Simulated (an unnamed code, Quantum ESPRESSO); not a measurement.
# Charging Pt(111), 4 layers, one monolayer of Li on fcc sites, part 3 of 6

Aim: potential against charge for Pt(111), 4 layers, one monolayer of Li on fcc sites facing a metal electrode, and the capacitance that follows.

Quantum ESPRESSO 7.5; plane-wave DFT, PBE, GBRV ultrasoft pseudopotentials; geometry by the unnamed code with PAW datasets.

So far. Step 2 (Geometry from the unnamed code): The relaxation lowers the energy by 18 meV an atom. Held were the atoms numbered 1 and 2; the forces quoted are those on the free ones. Step 3 (Self-consistent run, with startingpot = atomic): The message is a late symptom: the SCF loop had diverged, with an estimated accuracy of 2.48e+04 Ry in its last cycle.

## Step 5: Self-consistent run: charge -0.02 e

The run with open boundaries is repeated, now from the density of the periodic run.

ESM with bc3 puts vacuum below and a metal electrode at the cell's upper end, z = c/2, which holds the counter charge and sets the zero of potential. tot_charge counts missing electrons, so a negative value adds electrons. The energies and forces that the log prints for charged cells are not used here.

q0.in reads:

```
&control
  prefix = 'q0'
  outdir = './out'
  pseudo_dir = './pseudo'
  calculation = 'scf'
  tprnfor = .true.
/
&system
  ibrav = 0
  nat = 5
  ntyp = 2
  ecutwfc = 40
  ecutrho = 200
  occupations = 'smearing'
  smearing = 'mv'
  degauss = 0.02
  assume_isolated = 'esm'
  esm_bc = 'bc3'
  tot_charge = -0.02
/
&electrons
  conv_thr = 1e-08
  mixing_beta = 0.4
  electron_maxstep = 120
  mixing_mode = 'local-TF'
  startingpot = 'file'
/
ATOMIC_SPECIES
  Pt  195.0840  pt_pbe_v1.4.uspp.F.UPF
  Li  6.9400  li_pbe_v1.4.uspp.F.UPF
CELL_PARAMETERS angstrom
  2.77185858225975 0.00000000002887 0.00000000000000
  1.38592929110487 2.40049994794929 0.00000000000000
  0.00000000000000 0.00000000000000 24.78963916570000
ATOMIC_POSITIONS crystal
  Pt  -0.000000000000 -0.000000000000 -0.142660902387
  Pt  0.333333333333 0.333333333333 -0.051364169887
  Pt  0.666666666667 0.666666666667 0.042736471818
  Pt  -0.000000000000 -0.000000000000 0.140039604566
  Li  0.333333333333 0.333333333333 0.219321961763
K_POINTS automatic
  12 12 1 0 0 0
```

Launch:

```
$ cp -r out/q0.pre.save out/q0.save
$ OMP_NUM_THREADS=1 mpirun -n 4 pw.x -nk 4 -in q0.in > q0.out
```

Output:

```text
[banner, memory and clock lines left out]
Program PWSCF v.7.5 starts
[citation notice left out]

[...]
Message from routine setup:
[...]
bravais-lattice index     =            0
     lattice parameter (alat)  =       5.2381  a.u.
     unit-cell volume          =    1113.1138 (a.u.)^3
     number of atoms/cell      =            5
     number of atomic types    =            2
     number of electrons       =        67.02
     number of Kohn-Sham states=           40
     kinetic-energy cutoff     =      40.0000  Ry
     charge density cutoff     =     200.0000  Ry
     scf convergence threshold =      1.0E-08
     mixing beta               =       0.4000
     number of iterations used =            8  local-TF  mixing
     Exchange-correlation=  SLA  PW   PBX  PBC
                           (   1   4   3   4   0   0   0)

     Effective Screening Medium Method
     Boundary Conditions: Vacuum-Slab-Metal
     total charge in unit cell        =  -0.0200
     grid points for fit at edges     =        4

[...]
PseudoPot. # 1 for Pt read from file:
     ./pseudo/pt_pbe_v1.4.uspp.F.UPF
     Pseudo is Ultrasoft + core correction, Zval = 16.0
     Generated by new atomic code, or converted to UPF format
     Using radial grid of  985 points,  6 beta functions with:
                l(1) =   0
                l(2) =   0
                l(3) =   1
                l(4) =   1
                l(5) =   2
                l(6) =   2
     Q(r) pseudized with  8 coefficients,  rinner =    1.300   1.300   1.300
                                                       1.300   1.300

     PseudoPot. # 2 for Li read from file:
     ./pseudo/li_pbe_v1.4.uspp.F.UPF
     Pseudo is Ultrasoft, Zval =  3.0
     Generated by new atomic code, or converted to UPF format
     Using radial grid of  751 points,  5 beta functions with:
                l(1) =   0
                l(2) =   0
                l(3) =   0
                l(4) =   1
                l(5) =   1
     Q(r) pseudized with 10 coefficients,  rinner =    1.150   1.150   1.150

     atomic species   valence    mass     pseudopotential
     Pt               16.00   195.08400     Pt( 1.00)
     Li                3.00     6.94000     Li( 1.00)

      6 Sym. Ops. (no inversion) found

[...]
number of k points=    19  Marzari-Vanderbilt smearing, width (Ry)=  0.0200
[...]
Dense  grid:    53161 G-vectors     FFT dimensions: (  24,  24, 216)

     Smooth grid:    38061 G-vectors     FFT dimensions: (  24,  24, 192)

     The initial density is read from file :
     ./out/q0.save/charge-density

     starting charge      67.0000, renormalised to      67.0200

     negative rho (up, down):  6.908E-01 0.000E+00
     Starting wfcs are   53 randomized atomic wfcs

     Self-consistent Calculation

     iteration #  1     ecut=    40.00 Ry     beta= 0.40
     Davidson diagonalization with overlap
     c_bands:  1 eigenvalues not converged
     c_bands:  2 eigenvalues not converged
     c_bands:  2 eigenvalues not converged
     c_bands:  5 eigenvalues not converged
     c_bands:  4 eigenvalues not converged
     ethr =  1.00E-05,  avg # of iterations = 52.6

     negative rho (up, down):  7.388E-01 0.000E+00

     total energy              =    -854.12720578 Ry
     estimated scf accuracy    <      44.41640554 Ry

     iteration #  2     ecut=    40.00 Ry     beta= 0.40
[...]
negative rho (up, down):  7.224E-01 0.000E+00

[...]
total energy              =    -855.29085747 Ry
     estimated scf accuracy    <      65.19550274 Ry

     iteration #  3     ecut=    40.00 Ry     beta= 0.40
[...]
negative rho (up, down):  7.190E-01 0.000E+00

[...]
total energy              =    -857.22427661 Ry
     estimated scf accuracy    <       1.74944578 Ry

     iteration #  4     ecut=    40.00 Ry     beta= 0.40
[...]
negative rho (up, down):  7.163E-01 0.000E+00

[...]
total energy              =    -857.00274057 Ry
     estimated scf accuracy    <       1.05104322 Ry

     iteration #  5     ecut=    40.00 Ry     beta= 0.40
[...]
negative rho (up, down):  7.118E-01 0.000E+00

[...]
total energy              =    -856.85299559 Ry
     estimated scf accuracy    <       0.83385142 Ry

     iteration #  6     ecut=    40.00 Ry     beta= 0.40
[...]
c_bands:  1 eigenvalues not converged
     c_bands:  1 eigenvalues not converged
[...]
negative rho (up, down):  7.096E-01 0.000E+00

[...]
total energy              =    -856.91463690 Ry
     estimated scf accuracy    <       0.73637667 Ry

[...]
iteration # 33     ecut=    40.00 Ry     beta= 0.40
[...]
negative rho (up, down):  6.904E-01 0.000E+00

[...]
total energy              =    -857.23879338 Ry
     estimated scf accuracy    <       0.00000038 Ry

     iteration # 34     ecut=    40.00 Ry     beta= 0.40
[...]
negative rho (up, down):  6.904E-01 0.000E+00

[...]
total energy              =    -857.23864077 Ry
     estimated scf accuracy    <       0.00000002 Ry

     iteration # 35     ecut=    40.00 Ry     beta= 0.40
[...]
negative rho (up, down):  6.904E-01 0.000E+00

[...]
total energy              =    -857.23862877 Ry
     estimated scf accuracy    <       0.00000003 Ry

     iteration # 36     ecut=    40.00 Ry     beta= 0.40
[...]
negative rho (up, down):  6.905E-01 0.000E+00

[...]
End of self-consistent calculation

          k = 0.0000 0.0000 0.0000 (  4703 PWs)   bands (ev):

   -53.9000 -53.6818 -53.6818 -53.6356 -53.5687 -53.5687 -53.5039 -53.5039
   -53.4374 -53.3259 -53.3259 -53.2040 -47.0557 -10.5527  -9.4630  -8.4205
    -8.1386  -5.1248  -4.9359  -4.6584  -4.6584  -4.4718  -4.4718  -4.3731
    -4.3325  -4.3325  -4.1638  -4.1638  -3.1098  -2.5912  -2.5912  -2.3279
    -2.3279  -1.7699  -1.7699  -1.5248  -1.2056  -1.2056  -0.7953   0.8202

          k =-0.0000 0.0962 0.0000 (  4755 PWs)   bands (ev):

   -53.8948 -53.7094 -53.6881 -53.6318 -53.5927 -53.5748 -53.5278 -53.5098
   -53.4353 -53.3498 -53.3319 -53.2017 -47.0532 -10.3063  -9.2186  -8.1718
    -7.9036  -5.1677  -5.0170  -4.8104  -4.6330  -4.4800  -4.4597  -4.3904
    -4.3191  -4.1954  -4.1577  -3.9925  -3.4835  -2.7685  -2.7198  -2.3637
    -2.3317  -2.0936  -1.7701  -1.6181  -1.1948  -0.8686   0.3062   1.0229

[...]
the Fermi energy is    -1.1199 ev

!    total energy              =    -857.23868964 Ry
     estimated scf accuracy    <          5.3E-09 Ry
     smearing contrib. (-TS)   =      -0.00015340 Ry
     internal energy E=F+TS    =    -857.23853624 Ry

     The total energy is F=E-TS. E is the sum of the following terms:
     one-electron contribution =  -95151.96890626 Ry
     hartree contribution      =   47577.86085066 Ry
     xc contribution           =    -230.96350590 Ry
     ewald contribution        =   46947.83302525 Ry

     convergence has been achieved in  36 iterations

     negative rho (up, down):  6.905E-01 0.000E+00

     Forces acting on atoms (cartesian axes, Ry/au):

     atom    1 type  1   force =     0.00000000    0.00000000   -0.01802266
     atom    2 type  1   force =     0.00000000    0.00000000    0.01972480
     atom    3 type  1   force =     0.00000000    0.00000000   -0.00113167
     atom    4 type  1   force =     0.00000000    0.00000000   -0.00150661
     atom    5 type  2   force =     0.00000000    0.00000000    0.00097811

     Total force =     0.026803     Total SCF correction =     0.000497

[...]
```

Read from the output:

```
Fermi energy                                                   : -1.120 eV
vacuum line at the lower end of the cell, over the Fermi level : 5.702 eV
slope of the potential above                                   : -0.5421 eV/Å
vacuum line at the upper end of the cell, over the Fermi level : 1.121 eV
```

Electrostatic potential energy of an electron; zero at the Fermi level. Potential energy, planar mean against z:

```
z (Å)  potential energy, planar mean (eV)
-12.0                                5.70
-11.5                                5.70
-11.0                                5.70
-10.5                                5.70
-10.0                                5.70
 -9.5                                5.70
 -9.0                                5.70
 -8.5                                5.70
 -8.0                                5.70
 -7.5                                5.70
 -7.0                                5.70
 -6.5                                5.68
 -6.0                                5.63
 -5.5                                5.40
 -5.0                                4.47
 -4.5                               0.580
 -4.0                               -15.3
 -3.5                               -24.9
 -3.0                               -12.8
 -2.5                              -0.438
 -2.0                               -6.04
 -1.5                               -23.1
 -1.0                               -22.0
 -0.5                               -4.51
  0.0                             -0.0218
  0.5                               -11.9
  1.0                               -25.0
  1.5                               -16.5
  2.0                              -0.892
  2.5                              -0.462
  3.0                               -15.4
  3.5                               -25.1
  4.0                               -13.1
  4.5                              -0.210
  5.0                               -1.40
  5.5                               -3.56
  6.0                               -1.61
  6.5                                1.09
  7.0                                2.45
  7.5                                3.01
  8.0                                3.14
  8.5                                3.06
  9.0                                2.88
  9.5                                2.66
 10.0                                2.40
 10.5                                2.14
 11.0                                1.88
 11.5                                1.61
 12.0                                1.34
```

The run needed 36 iterations to bring the estimated error under 1e-08 Ry.

Inside the slab this potential holds the local part of the pseudopotentials, which can be repulsive at the nuclei; only its value in the vacuum has a meaning of its own.

Gauss's law asks for a slope of 180.95 q/A = -0.544 eV/Å in the gap; the run gives -0.542.

## Step 6: Self-consistent run: charge -0.01 e

The charge is stepped; where the run before has converged, its density is the start.

q1.in is the input of step 5 with these lines changed:

```diff
@@ -1,3 +1,3 @@
 &control
-  prefix = 'q0'
+  prefix = 'q1'
   outdir = './out'
@@ -18,3 +18,3 @@
   esm_bc = 'bc3'
-  tot_charge = -0.02
+  tot_charge = -0.01
 /
```

Launch:

```
$ cp -r out/q0.save out/q1.save
$ OMP_NUM_THREADS=1 mpirun -n 4 pw.x -nk 4 -in q1.in > q1.out
```

Output:

```text
[banner, memory and clock lines left out]
Program PWSCF v.7.5 starts
[...]
Message from routine setup:
[...]
number of electrons       =        67.01
     number of Kohn-Sham states=           40
     kinetic-energy cutoff     =      40.0000  Ry
     charge density cutoff     =     200.0000  Ry
[...]
number of k points=    19  Marzari-Vanderbilt smearing, width (Ry)=  0.0200
[...]
Dense  grid:    53161 G-vectors     FFT dimensions: (  24,  24, 216)
[...]
The initial density is read from file :
[...]
negative rho (up, down):  6.903E-01 0.000E+00
     Starting wfcs are   53 randomized atomic wfcs
[...]
negative rho (up, down):  6.920E-01 0.000E+00
[...]
estimated scf accuracy    <       2.06191176 Ry
[...]
negative rho (up, down):  6.924E-01 0.000E+00
[...]
estimated scf accuracy    <       0.19355289 Ry
[...]
negative rho (up, down):  6.916E-01 0.000E+00
[...]
estimated scf accuracy    <       0.03094417 Ry
[...]
negative rho (up, down):  6.907E-01 0.000E+00
[...]
estimated scf accuracy    <       0.00990077 Ry
[...]
negative rho (up, down):  6.897E-01 0.000E+00
[...]
estimated scf accuracy    <       0.00379620 Ry
[...]
negative rho (up, down):  6.900E-01 0.000E+00
[...]
estimated scf accuracy    <       0.00604450 Ry
[...]
negative rho (up, down):  6.911E-01 0.000E+00
[...]
estimated scf accuracy    <       0.00198236 Ry
[...]
negative rho (up, down):  6.902E-01 0.000E+00
[...]
estimated scf accuracy    <       0.00042785 Ry
[...]
negative rho (up, down):  6.901E-01 0.000E+00
[...]
estimated scf accuracy    <       0.00016898 Ry
[...]
negative rho (up, down):  6.901E-01 0.000E+00
[...]
estimated scf accuracy    <       0.00016019 Ry
[...]
negative rho (up, down):  6.898E-01 0.000E+00
[...]
estimated scf accuracy    <       0.00082461 Ry
[...]
negative rho (up, down):  6.902E-01 0.000E+00
[...]
estimated scf accuracy    <       0.00009410 Ry
[...]
negative rho (up, down):  6.905E-01 0.000E+00
[...]
estimated scf accuracy    <       0.00007878 Ry
[...]
negative rho (up, down):  6.905E-01 0.000E+00
[...]
estimated scf accuracy    <       0.00003417 Ry
[...]
negative rho (up, down):  6.905E-01 0.000E+00
[...]
estimated scf accuracy    <       0.00000323 Ry
[...]
negative rho (up, down):  6.906E-01 0.000E+00
[...]
estimated scf accuracy    <       0.00000357 Ry
[...]
negative rho (up, down):  6.906E-01 0.000E+00
[...]
estimated scf accuracy    <       0.00000297 Ry
[...]
negative rho (up, down):  6.906E-01 0.000E+00
[...]
estimated scf accuracy    <       0.00000248 Ry
[...]
negative rho (up, down):  6.906E-01 0.000E+00
[...]
estimated scf accuracy    <       0.00000317 Ry
[...]
negative rho (up, down):  6.905E-01 0.000E+00
[...]
estimated scf accuracy    <       0.00000311 Ry
[...]
negative rho (up, down):  6.905E-01 0.000E+00
[...]
estimated scf accuracy    <       0.00000127 Ry
[...]
negative rho (up, down):  6.905E-01 0.000E+00
[...]
estimated scf accuracy    <       0.00000209 Ry
[...]
negative rho (up, down):  6.905E-01 0.000E+00
[...]
estimated scf accuracy    <       0.00000018 Ry
[...]
negative rho (up, down):  6.905E-01 0.000E+00
[...]
estimated scf accuracy    <       0.00000051 Ry
[...]
negative rho (up, down):  6.905E-01 0.000E+00
[...]
estimated scf accuracy    <       0.00000004 Ry
[...]
negative rho (up, down):  6.905E-01 0.000E+00
[...]
estimated scf accuracy    <       0.00000001 Ry
[...]
negative rho (up, down):  6.905E-01 0.000E+00
[...]
estimated scf accuracy    <       0.00000001 Ry
[...]
negative rho (up, down):  6.905E-01 0.000E+00
[...]
the Fermi energy is    -2.2741 ev
!    total energy              =    -857.23656072 Ry
     estimated scf accuracy    <          4.3E-09 Ry
     smearing contrib. (-TS)   =      -0.00014686 Ry
     internal energy E=F+TS    =    -857.23641386 Ry
[...]
one-electron contribution =  -95146.26752883 Ry
     hartree contribution      =   47572.15945156 Ry
     xc contribution           =    -230.96136184 Ry
     ewald contribution        =   46947.83302525 Ry
     convergence has been achieved in  28 iterations
     negative rho (up, down):  6.905E-01 0.000E+00
[...]
Total force =     0.026790     Total SCF correction =     0.000618
[...]
```

Numbers from this step:

```
Fermi energy                                                   : -2.274 eV
vacuum line at the lower end of the cell, over the Fermi level : 5.699 eV
slope of the potential above                                   : -0.2712 eV/Å
vacuum line at the upper end of the cell, over the Fermi level : 2.275 eV
```

The electrode's potential over the Fermi level goes from 1.121 to 2.275 eV, the far face's from 5.702 to 5.699 eV.

## Step 7: Self-consistent run

q2.in is the input of step 6 with these lines changed:

```diff
@@ -1,3 +1,3 @@
 &control
-  prefix = 'q1'
+  prefix = 'q2'
   outdir = './out'
@@ -18,3 +18,3 @@
   esm_bc = 'bc3'
-  tot_charge = -0.01
+  tot_charge = 0.0
 /
```

Launch:

```
$ cp -r out/q1.save out/q2.save
$ OMP_NUM_THREADS=1 mpirun -n 4 pw.x -nk 4 -in q2.in > q2.out
```

Output:

```text
[banner, memory and clock lines left out]
Program PWSCF v.7.5 starts
[...]
Message from routine setup:
[...]
number of electrons       =        67.00
     number of Kohn-Sham states=           41
     kinetic-energy cutoff     =      40.0000  Ry
     charge density cutoff     =     200.0000  Ry
[...]
number of k points=    19  Marzari-Vanderbilt smearing, width (Ry)=  0.0200
[...]
Dense  grid:    53161 G-vectors     FFT dimensions: (  24,  24, 216)
[...]
The initial density is read from file :
[...]
negative rho (up, down):  6.904E-01 0.000E+00
     Starting wfcs are   53 randomized atomic wfcs
[...]
negative rho (up, down):  6.919E-01 0.000E+00
[...]
estimated scf accuracy    <       2.04183973 Ry
[...]
negative rho (up, down):  6.924E-01 0.000E+00
[...]
estimated scf accuracy    <       0.18110001 Ry
[...]
negative rho (up, down):  6.917E-01 0.000E+00
[...]
estimated scf accuracy    <       0.03893735 Ry
[...]
negative rho (up, down):  6.908E-01 0.000E+00
[...]
estimated scf accuracy    <       0.01195707 Ry
[...]
negative rho (up, down):  6.898E-01 0.000E+00
[...]
estimated scf accuracy    <       0.00351685 Ry
[...]
negative rho (up, down):  6.902E-01 0.000E+00
[...]
estimated scf accuracy    <       0.00574122 Ry
[...]
negative rho (up, down):  6.911E-01 0.000E+00
[...]
estimated scf accuracy    <       0.00132980 Ry
[...]
negative rho (up, down):  6.905E-01 0.000E+00
[...]
estimated scf accuracy    <       0.00018096 Ry
[...]
negative rho (up, down):  6.905E-01 0.000E+00
[...]
estimated scf accuracy    <       0.00009308 Ry
[...]
negative rho (up, down):  6.900E-01 0.000E+00
[...]
estimated scf accuracy    <       0.00006065 Ry
[...]
negative rho (up, down):  6.898E-01 0.000E+00
[...]
estimated scf accuracy    <       0.00072201 Ry
[...]
negative rho (up, down):  6.905E-01 0.000E+00
[...]
estimated scf accuracy    <       0.00038226 Ry
[...]
negative rho (up, down):  6.907E-01 0.000E+00
[...]
estimated scf accuracy    <       0.00000877 Ry
[...]
negative rho (up, down):  6.906E-01 0.000E+00
[...]
estimated scf accuracy    <       0.00001299 Ry
[...]
negative rho (up, down):  6.907E-01 0.000E+00
[...]
estimated scf accuracy    <       0.00002313 Ry
[...]
negative rho (up, down):  6.905E-01 0.000E+00
[...]
estimated scf accuracy    <       0.00000516 Ry
[...]
negative rho (up, down):  6.905E-01 0.000E+00
[...]
estimated scf accuracy    <       0.00000040 Ry
[...]
negative rho (up, down):  6.905E-01 0.000E+00
[...]
estimated scf accuracy    <       0.00000015 Ry
[...]
negative rho (up, down):  6.905E-01 0.000E+00
[...]
estimated scf accuracy    <       0.00000014 Ry
[...]
negative rho (up, down):  6.905E-01 0.000E+00
[...]
estimated scf accuracy    <       0.00000004 Ry
[...]
negative rho (up, down):  6.905E-01 0.000E+00
[...]
estimated scf accuracy    <       0.00000006 Ry
[...]
negative rho (up, down):  6.906E-01 0.000E+00
[...]
the Fermi energy is    -3.4957 ev
!    total energy              =    -857.23413647 Ry
     estimated scf accuracy    <          4.8E-09 Ry
     smearing contrib. (-TS)   =      -0.00013823 Ry
     internal energy E=F+TS    =    -857.23399824 Ry
[...]
one-electron contribution =  -95140.25831663 Ry
     hartree contribution      =   47566.15030568 Ry
     xc contribution           =    -230.95901254 Ry
     ewald contribution        =   46947.83302525 Ry
     convergence has been achieved in  22 iterations
     negative rho (up, down):  6.906E-01 0.000E+00
[...]
Total force =     0.026853     Total SCF correction =     0.000775
[...]
```

This step gave:

```
Fermi energy                                                   : -3.496 eV
vacuum line at the lower end of the cell, over the Fermi level : 5.705 eV
slope of the potential above                                   : 2.57e-4 eV/Å
vacuum line at the upper end of the cell, over the Fermi level : 3.496 eV
```

The run needed 22 iterations to bring the estimated error under 1e-08 Ry.

The electrode's potential over the Fermi level goes from 2.275 to 3.496 eV, the far face's from 5.699 to 5.705 eV.

(Continued in part 4 of 6.)

[Logs are printed without paths, hosts, clocks, repeated set-up lines and the standing remarks that a program may print on its own settings, such as how far it seeks lower states.]

[Hosts, paths, dates, database ids (printed as entryN), source tags and the programs' standing remarks are cut or masked in the printed files.]

[Maps of the electrostatic potential energy from the unnamed code leave out the sawtooth potential of an applied field or a dipole correction, so their vacuum need not be flat; planar profiles and work functions include it.]
